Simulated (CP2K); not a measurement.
# NEXAFS of 3-acetylpyridine from linear-response TDDFT

Wanted: line positions and strengths at the O K edge of 3-acetylpyridine.

Calculated with CP2K 2026.2; linear-response TDDFT with core-valence separation, all-electron GAPW.

## (1) Starting point

Bond lengths: C1–C2 1.506 Å, C2–O3 1.229 Å, C2–C4 1.485 Å, C4–C5 1.397 Å, C5–C6 1.395 Å, C6–C7 1.386 Å, C7–N8 1.349 Å, C4–C9 1.391 Å, N8–C9 1.357 Å, C1–H10 1.093 Å, C1–H11 1.093 Å, C1–H12 1.094 Å, C5–H13 1.085 Å, C6–H14 1.085 Å. Angles: C1–C2–O3 121.3°, C1–C2–C4 118.9°, O3–C2–C4 119.8°, C2–C1–H10 110.3°, C2–C1–H11 110.3°, C2–C1–H12 109.2°, H10–C1–H11 110.9°, H10–C1–H12 108.1°, H11–C1–H12 108.1°, C2–C4–C5 123.4°, C2–C4–C9 118.9°, C5–C4–C9 117.7°, C4–C5–C6 119.4°, C4–C5–H13 121.9°.

## (2) Relaxing the start structure

The start structure is a rough guess, built from the bonding pattern.

run.inp

```
&GLOBAL
  PROJECT mol
  RUN_TYPE GEO_OPT
  PRINT_LEVEL LOW
  PREFERRED_DIAG_LIBRARY SCALAPACK
&END GLOBAL
&MOTION
  &GEO_OPT
    OPTIMIZER BFGS
    MAX_ITER 60
    MAX_FORCE 6.0E-4
    MAX_DR 6.0E-3
    RMS_DR 3.0E-3
  &END GEO_OPT
&END MOTION
&FORCE_EVAL
  &DFT
    BASIS_SET_FILE_NAME BASIS_MOLOPT_UZH
    POTENTIAL_FILE_NAME POTENTIAL_UZH
    CHARGE 0
    &MGRID
      CUTOFF 320
      REL_CUTOFF 40
    &END MGRID
    &SCF
      EPS_SCF 1.0E-6
      MAX_SCF 60
    &END SCF
    &XC
      &XC_FUNCTIONAL PBE
      &END XC_FUNCTIONAL
    &END XC
  &END DFT
  &SUBSYS
    &CELL
      ABC 15 15 15
      PERIODIC XYZ
    &END CELL
    &TOPOLOGY
      &CENTER_COORDINATES
      &END CENTER_COORDINATES
    &END TOPOLOGY
    &COORD
      C    -2.445000    0.312800    0.599500
      C    -1.577200   -0.451100   -0.365600
      O    -2.064500   -1.213700   -1.196700
      C    -0.104600   -0.271800   -0.303000
      C     0.528100    0.574400    0.610200
      C     1.919000    0.680200    0.596200
      C     2.630000   -0.064400   -0.331300
      N     2.051000   -0.890900   -1.227100
      C     0.697000   -0.977000   -1.193900
      H    -2.321200    1.388600    0.450400
      H    -2.206000    0.031300    1.628300
      H    -3.494400    0.063100    0.414400
      H    -0.031700    1.156300    1.335400
      H     2.437900    1.329400    1.293500
      H     3.714400   -0.014500   -0.379900
      H     0.267300   -1.652600   -1.930400
    &END COORD
    &KIND C
      BASIS_SET TZV2P-MOLOPT-PBE-GTH-q4
      POTENTIAL GTH-PBE-q4
    &END KIND
    &KIND O
      BASIS_SET TZV2P-MOLOPT-PBE-GTH-q6
      POTENTIAL GTH-PBE-q6
    &END KIND
    &KIND N
      BASIS_SET TZV2P-MOLOPT-PBE-GTH-q5
      POTENTIAL GTH-PBE-q5
    &END KIND
    &KIND H
      BASIS_SET TZV2P-MOLOPT-PBE-GTH-q1
      POTENTIAL GTH-PBE-q1
    &END KIND
  &END SUBSYS
&END FORCE_EVAL
```

The run is started by

```sh
OMP_NUM_THREADS=2 cp2k.psmp -i run.inp -o run.out
```

Numbers of over 12 decimals in the logs are rounded to 6 here.

The program printed:

```text
 [... set-up and first SCF ...]
    20 DIIS/Diag.  0.48E-06    1.9     0.00000046       -69.9285567355 -1.66E-12
  *** SCF run converged in    20 steps ***
  Electronic density on regular grids:        -46.0000000754       -0.0000000754
  Core density on regular grids:               45.9999999969       -0.0000000031
  Total charge density on r-space grids:       -0.0000000784
  Total charge density g-space grids:          -0.0000000784
  Overlap energy of the core charge distribution:               3.69638e-06
[...]
Total charge density on r-space grids:        0.0000001199
  Total charge density g-space grids:           0.0000001199
  Overlap energy of the core charge distribution:               3.266e-06
  Self energy of the core charge distribution:               -169.555318
  Core Hamiltonian energy:                                     51.668663
  Hartree energy:                                              68.609007
  Exchange-correlation energy:                                -20.652883
  Total energy:                                               -69.930529
 ENERGY| Total FORCE_EVAL ( QS ) energy [hartree]            -69.930529
```

Wall time 7.9 min (2 threads of Arm Neoverse V2, shared host); peak memory 1.6 GiB; 12 min of CPU time.

The optimisation converged. Bond lengths (Å): C1–C2 1.517, C2–O3 1.231, C2–C4 1.500, C4–C5 1.402, C4–C9 1.408, C5–C6 1.394, C6–C7 1.397, C7–N8 1.347, N8–C9 1.342, C–H 1.089 to 1.100.

## (3) O K edge, PBEh(45%), aug-cc-pVDZ

One atom of each bonding pattern is excited: O3 (bonded to C).

run.inp

```
&GLOBAL
  PROJECT mol
  RUN_TYPE ENERGY
  PRINT_LEVEL LOW
  PREFERRED_DIAG_LIBRARY SCALAPACK
&END GLOBAL
&FORCE_EVAL
  &DFT
    BASIS_SET_FILE_NAME EMSL_BASIS_SETS
    POTENTIAL_FILE_NAME POTENTIAL
    AUTO_BASIS RI_XAS MEDIUM
    CHARGE 0
    &MGRID
      CUTOFF 300
      REL_CUTOFF 50
      NGRIDS 5
    &END MGRID
    &QS
      METHOD GAPW
    &END QS
    &POISSON
      PERIODIC NONE
      PSOLVER WAVELET
    &END POISSON
    &SCF
      SCF_GUESS ATOMIC
      EPS_SCF 1.0E-07
      MAX_SCF 60
    &END SCF
    &XC
      &XC_FUNCTIONAL
        &HYB_GGA_XC_PBEH
          _BETA 0.45
        &END HYB_GGA_XC_PBEH
      &END XC_FUNCTIONAL
      &HF
        FRACTION 0.45
        &MEMORY
          MAX_MEMORY 4800
        &END MEMORY
      &END HF
    &END XC
    &XAS_TDP
      &DONOR_STATES
        DEFINE_EXCITED BY_INDEX
        ATOM_LIST 3
        STATE_TYPES 1s
        N_SEARCH 9
        LOCALIZE
      &END DONOR_STATES
      TAMM_DANCOFF T
      N_EXCITED 30
      GRID O 150 200
      &KERNEL
        RI_REGION 3
        &XC_FUNCTIONAL
          &HYB_GGA_XC_PBEH
            _BETA 0.45
          &END HYB_GGA_XC_PBEH
        &END XC_FUNCTIONAL
        &EXACT_EXCHANGE
          FRACTION 0.45
        &END EXACT_EXCHANGE
      &END KERNEL
    &END XAS_TDP
    &LOCALIZE
    &END LOCALIZE
  &END DFT
  &SUBSYS
    &CELL
      ABC 16 16 16
      PERIODIC NONE
    &END CELL
    &TOPOLOGY
      &CENTER_COORDINATES
      &END CENTER_COORDINATES
    &END TOPOLOGY
    &COORD
      C    -2.450183    0.315117    0.610025
      C    -1.586549   -0.471859   -0.357911
      O    -2.094321   -1.253222   -1.162383
      C    -0.099826   -0.277820   -0.310885
      C     0.529999    0.571099    0.610168
      C     1.919173    0.679933    0.589667
      C     2.633243   -0.062454   -0.354710
      N     2.057000   -0.882564   -1.254881
      C     0.718836   -0.976367   -1.219326
      H    -2.298245    1.397047    0.485288
      H    -2.193813    0.070389    1.651558
      H    -3.500682    0.069853    0.429124
      H    -0.051818    1.136721    1.337145
      H     2.445129    1.325678    1.291819
      H     3.723410   -0.001013   -0.397513
      H     0.248648   -1.640538   -1.947183
    &END COORD
    &KIND C
      BASIS_SET aug-cc-pVDZ
      POTENTIAL ALL
    &END KIND
    &KIND O
      BASIS_SET aug-cc-pVDZ
      POTENTIAL ALL
    &END KIND
    &KIND N
      BASIS_SET aug-cc-pVDZ
      POTENTIAL ALL
    &END KIND
    &KIND H
      BASIS_SET aug-cc-pVDZ
      POTENTIAL ALL
    &END KIND
  &END SUBSYS
&END FORCE_EVAL
```

The program printed:

```text
[banner, memory and clock lines left out]
 [... set-up lines ...]
 [... banner ...]
 TOTAL NUMBERS AND MAXIMUM NUMBERS
  Total number of            - Atomic kinds:                                   4
                             - Atoms:                                         16
                             - Shell sets:                                   107
                             - Shells:                                       116
                             - Primitive Cartesian functions:                202
                             - Cartesian basis functions:                    288
                             - Spherical basis functions:                    270
  Maximum angular momentum of the orbital basis functions:                     2
 SCF PARAMETERS         Density guess:                                    ATOMIC
                        max_scf:                                              60
                        max_scf_history:                                       0
                        max_diis:                                              4
                        eps_scf:                                        1.00E-07
                        eps_scf_history:                                0.00E+00
                        eps_diis:                                       1.00E-01
                        eps_eigval:                                     1.00E-05
                        level_shift [a.u.]:                             0.000000
                        Mixing method:                           DIRECT_P_MIXING
                        No outer SCF
 Extrapolation method: initial_guess
 Number of electrons:                                                         64
 Number of occupied orbitals:                                                 32
 Number of molecular orbitals:                                                32
 Number of orbital functions:                                                270
 Number of independent orbital functions:                                    270
 SCF WAVEFUNCTION OPTIMIZATION
  Step     Update method      Time    Convergence         Total energy    Change
     1 P_Mix/Diag. 0.40E+00   41.3     3.67727274      -403.2209064522 -4.03E+02
     2 P_Mix/Diag. 0.40E+00    8.3     1.89124414      -401.8174909520  1.40E+00
     3 P_Mix/Diag. 0.40E+00    8.9     1.13632296      -401.1822755040  6.35E-01
     4 P_Mix/Diag. 0.40E+00    9.1     0.66557012      -400.8796472601  3.03E-01
     5 P_Mix/Diag. 0.40E+00    9.0     0.38660585      -400.7272807874  1.52E-01
     6 P_Mix/Diag. 0.40E+00    9.1     0.22144221      -400.6467166891  8.06E-02
     7 P_Mix/Diag. 0.40E+00    9.2     0.12489625      -400.6024262720  4.43E-02
     8 P_Mix/Diag. 0.40E+00    9.2     0.08994976      -400.5773697542  2.51E-02
     9 DIIS/Diag.  0.12E-02   10.2     0.10289124      -400.5629089164  1.45E-02
    10 P_Mix/Diag. 0.40E+00   10.5     0.00074512      -400.5421095489  2.08E-02
    11 DIIS/Diag.  0.37E-04   10.2     0.00054044      -400.5421095939 -4.50E-08
    12 DIIS/Diag.  0.42E-04    9.1     0.00005993      -400.5421096928 -9.89E-08
    13 DIIS/Diag.  0.32E-04    8.6     0.00009389      -400.5421096944 -1.55E-09
    14 DIIS/Diag.  0.97E-05    8.8     0.00004074      -400.5421096968 -2.48E-09
    15 DIIS/Diag.  0.13E-04    9.1     0.00002290      -400.5421096966  2.35E-10
    16 DIIS/Diag.  0.73E-06    9.3     0.00000136      -400.5421096970 -3.71E-10
    17 DIIS/Diag.  0.32E-06    9.7     0.00000076      -400.5421096970 -4.55E-13
    18 DIIS/Diag.  0.26E-06    9.2     0.00000016      -400.5421096970  6.25E-13
    19 DIIS/Diag.  0.36E-07    9.3     0.00000004      -400.5421096970 -3.98E-13
  *** SCF run converged in    19 steps ***
  Electronic density on regular grids:        -47.2396519086       16.7603480914
  Core density on regular grids:               64.0000000000       -0.0000000000
  Hard and soft densities (Lebedev):         -367.2992983751     -350.5389496317
  Total Rho_soft + Rho1_hard - Rho1_soft      -64.0000006520
  Total charge density (r-space):              -0.0000006520
  Total Rho_soft + Rho0_soft (g-space):        -0.0000007489
  Overlap energy of the core charge distribution:               1.20292e-05
  Self energy of the core charge distribution:               -334.372241
  Core Hamiltonian energy:                                    -62.073695
  Hartree energy:                                             125.028187
  Exchange-correlation energy:                                -12.667600
  Hartree-Fock Exchange energy:                               -24.092312
  GAPW| Exc from hard and soft atomic rho1:                   -18.830173
  GAPW| local Eh = 1 center integrals:                        -73.534288
  Total energy:                                              -400.542110
  !===========================================================================!
  !                              XAS TDP                                      !
  !    Starting TDDFPT driven X-rays absorption spectroscopy calculations     !
  !===========================================================================!
  # Create and initialize the XAS_TDP environment
 LOCALIZE| The spread relative to a set of orbitals is computed
 LOCALIZE| Orbitals to be localized: Those with index between          1 and        9
 LOCALIZE| Spread defined by the Berry phase operator
 LOCALIZE| Optimal unitary transformation generated by Jacobi algorithm
  XAS_TDP| Reference calculation: Restricted Closed-Shell Kohn-Sham
  XAS_TDP| Tamm-Dancoff Approximation (TDA): On
  XAS_TDP| Transition Dipole Representation: VELOCITY
  XAS_TDP| EPS_PGF_XAS: 1.0E-05 (= EPS_PGF_ORB)
  XAS_TDP| EPS_FILTER: 1.0E-10
  XAS_TDP| Radial Grid(s) Info: Kind,  na,  nr
                                   O, 150, 200
  XAS_TDP| RI Region's Radius:  3.00 Ang
  XAS_TDP| XC Kernel Functional(s) used for the kernel:
 [... set-up lines ...]
  XAS_TDP| Exact Exchange Kernel: Yes
  EXACT_EXCHANGE| Scale: 0.450
  EXACT_EXCHANGE| Potential : Coulomb
  EXACT_EXCHANGE| EPS_SCREENING: 1.0E-08
  XAS_TDP| Overlap matrix occupation:  1.00
  # Localizing core orbitals for better identification
    Spread Functional     sum_in -w_i ln(|z_in|^2)    sum_in w_i(1-|z_in|^2)
                          sum_in w_i(1-|z_in|^2)/n
    Initial Spread (Berry) :                 0.8393587017        0.8387756883
                                             0.0931972987
    Localization by iterative Jacobi rotation
    Localization  for spin   1 converged in      2 iterations
    Spread Functional     sum_in -w_i ln(|z_in|^2)    sum_in w_i(1-|z_in|^2)
                          sum_in w_i(1-|z_in|^2)/n
    Total Spread (Berry) :                   0.8135183455        0.8129735274
                                             0.0903303919
  # Diagonalize localized MOs wrt the KS matrix in the subspace of each excited
    atom for better donor state identification.
  # Assign the relevant subset of the    9  lowest energy MOs to excited atoms
                    Associated    Associated        Distance to   MO spread (Ang^2)
  Spin  MO index    atom index     atom kind    MO center (Ang)   -w_i ln(|z_ij|^2)
     1         1             3             O          1.256E-04           1.498E-02
  # Integrating the xc kernel on the atomic grids ...
      Excited atom, natoms in RI_REGION:
                 3                    7
  # Computing the RI 3-center Coulomb integrals ...
  # Computing the RI 3-center Exchange integrals for batch    1(/   1) of 1 atoms of kind: O
  # Start of calculations for donor state of type 1s for atom   3 of kind O
    The following localized MO(s) have been associated with the donor state(s)
    based on the overlap with the components of a minimal STO basis:
                                             Spin   MO index     overlap(sum)
                                                1          1          0.99532
    The next best overlap for spin 1 is 0.00000 for MO with index    1
    Mulliken population analysis retricted to the associated MO(s) yields:
                                                  Spin  MO index     charge
                                                     1         1      0.995
    Calculations done:
    First singlet XAS excitation energy (eV):                526.153697
  !===========================================================================!
  !     End of TDDFPT driven X-rays absorption spectroscopy calculations      !
  !===========================================================================!
 ENERGY| Total FORCE_EVAL ( QS ) energy [hartree]           -400.542110
```

Elapsed: 3.6 min, on 2 threads; peak memory 4.5 GiB.

270 basis functions. The leading line of an atom is its first one with 35 % of the strongest within 2.5 eV of its lowest line over the strength cut. The first lines with a strength over 0.0015, states within 0.01 eV together:

| atom | energy (eV) | states | strength, one atom |
| --- | --- | --- | --- |
| O3 (bonded to C) | 526.15 | 1 | 0.0415 |
|  | 531.61 | 1 | 0.0031 |
|  | 534.29 | 1 | 0.0019 |
|  | 534.60 | 1 | 0.0021 |
|  | 534.83 | 1 | 0.0042 |
|  | 535.23 | 1 | 0.0019 |
|  | 535.38 | 1 | 0.0017 |

On this uncorrected scale the thresholds (GW2X ionisation energy less its shift, from the run below) lie at O3 533.0 eV; lines above them are discretised continuum.

Broadened with Gaussians of full width 0.5 eV, alike atoms added (oscillator strength per eV; rows of zeros left out):

| E (eV) | sum |
| --- | --- |
| 525.50 | 0.001 |
| 525.75 | 0.013 |
| 526.00 | 0.060 |
| 526.25 | 0.070 |
| 526.50 | 0.021 |
| 526.75 | 0.002 |
| 531.25 | 0.002 |
| 531.50 | 0.005 |
| 531.75 | 0.005 |
| 532.00 | 0.003 |
| 532.25 | 0.004 |
| 532.50 | 0.003 |
| 532.75 | 0.002 |
| 533.00 | 0.001 |
| 533.25 | 0.002 |
| 533.50 | 0.004 |
| 533.75 | 0.004 |
| 534.00 | 0.003 |
| 534.25 | 0.006 |
| 534.50 | 0.011 |
| 534.75 | 0.014 |
| 535.00 | 0.013 |
| 535.25 | 0.010 |
| 535.50 | 0.006 |
| 535.75 | 0.004 |

## (4) GW2X correction, O K edge

Changed: GW2X switched on. The orbitals of the earlier run with this functional and basis are copied in, so most of the SCF is skipped.

run.inp, as its differences from that of step 3:

```diff
@@ -25,3 +25,3 @@
     &SCF
-      SCF_GUESS ATOMIC
+      SCF_GUESS RESTART
       EPS_SCF 1.0E-07
@@ -64,2 +64,4 @@
       &END KERNEL
+      &GW2X
+      &END GW2X
     &END XAS_TDP
```

The program printed:

```text
 [... SCF ...]
 Total energy:                                              -400.542110
 [...]
  # Start of calculations for donor state of type 1s for atom   3 of kind O
    The following localized MO(s) have been associated with the donor state(s)
    based on the overlap with the components of a minimal STO basis:
                                             Spin   MO index     overlap(sum)
                                                1          1          0.99532
    The next best overlap for spin 1 is 0.00000 for MO with index    1
    Mulliken population analysis retricted to the associated MO(s) yields:
                                                  Spin  MO index     charge
                                                     1         1      0.995
    - GW2X correction for donor MO with spin  1 and MO index    1:
                             iteration                convergence (eV)
                                     1                       15.958092
                                     2                        5.710022
                                     3                        0.219077
                                     4                        0.000248
      Final GW2X shift for this donor MO (eV):   4.634302
    Calculations done:
    First singlet XAS excitation energy (eV):                530.787998
    Ionization potentials for XPS (GW2X):                    537.626642
  !===========================================================================!
  !     End of TDDFPT driven X-rays absorption spectroscopy calculations      !
  !===========================================================================!
 ENERGY| Total FORCE_EVAL ( QS ) energy [hartree]           -398.490496
```

Elapsed: 62 s, on 2 threads; peak memory 4.7 GiB; 1.7 min of CPU time.

The closing ENERGY line (-398.490 Ha) differs from the SCF total energy (-400.542 Ha); it is printed after the GW2X step and isn't used here.

Against PBEh(45%) in aug-cc-pVDZ, the leading line moves by +4.64 eV, to 530.79 eV.

| atom | GW2X shift (eV) | core ionisation energy (eV) | leading line (eV) | term value (eV) |
| --- | --- | --- | --- | --- |
| O3 | 4.63 | 537.63 | 530.79 | 6.84 |

## (5) Another functional, O K edge

Changed: functional from PBEh(45%) to PBEh(60%).

run.inp, as its differences from that of step 3:

```diff
@@ -32,3 +32,3 @@
         &HYB_GGA_XC_PBEH
-          _BETA 0.45
+          _BETA 0.60
         &END HYB_GGA_XC_PBEH
@@ -36,3 +36,3 @@
       &HF
-        FRACTION 0.45
+        FRACTION 0.6
         &MEMORY
@@ -57,3 +57,3 @@
           &HYB_GGA_XC_PBEH
-            _BETA 0.45
+            _BETA 0.60
           &END HYB_GGA_XC_PBEH
@@ -61,3 +61,3 @@
         &EXACT_EXCHANGE
-          FRACTION 0.45
+          FRACTION 0.6
         &END EXACT_EXCHANGE
```

The program printed:

```text
 [... SCF ...]
 Total energy:                                              -400.566183
 [...]
  # Start of calculations for donor state of type 1s for atom   3 of kind O
    The following localized MO(s) have been associated with the donor state(s)
    based on the overlap with the components of a minimal STO basis:
                                             Spin   MO index     overlap(sum)
                                                1          1          0.99597
    The next best overlap for spin 1 is 0.00000 for MO with index    1
    Mulliken population analysis retricted to the associated MO(s) yields:
                                                  Spin  MO index     charge
                                                     1         1      0.996
    Calculations done:
    First singlet XAS excitation energy (eV):                531.857884
  !===========================================================================!
  !     End of TDDFPT driven X-rays absorption spectroscopy calculations      !
  !===========================================================================!
 ENERGY| Total FORCE_EVAL ( QS ) energy [hartree]           -400.566183
```

Run time: 3.9 min. Hardware: 2 threads; peak memory 4.5 GiB.

Against PBEh(45%) in aug-cc-pVDZ, the leading line moves by +5.71 eV, to 531.86 eV; the strength of O3's goes from 0.0415 to 0.0474. The next line of O3 over the strength cut lies 7.00 eV higher, against 5.46.

(Part 1 of 2 ends here.)

[Banner, clock and machine lines of the logs are left out without a mark of their own.]

[Logs are printed without paths, hosts, clocks, repeated set-up lines and the standing remarks that a program may print on its own settings, such as how far it seeks lower states.]

[Hosts, paths, dates, database ids (printed as entryN), source tags and the programs' standing remarks are cut or masked in the printed files.]
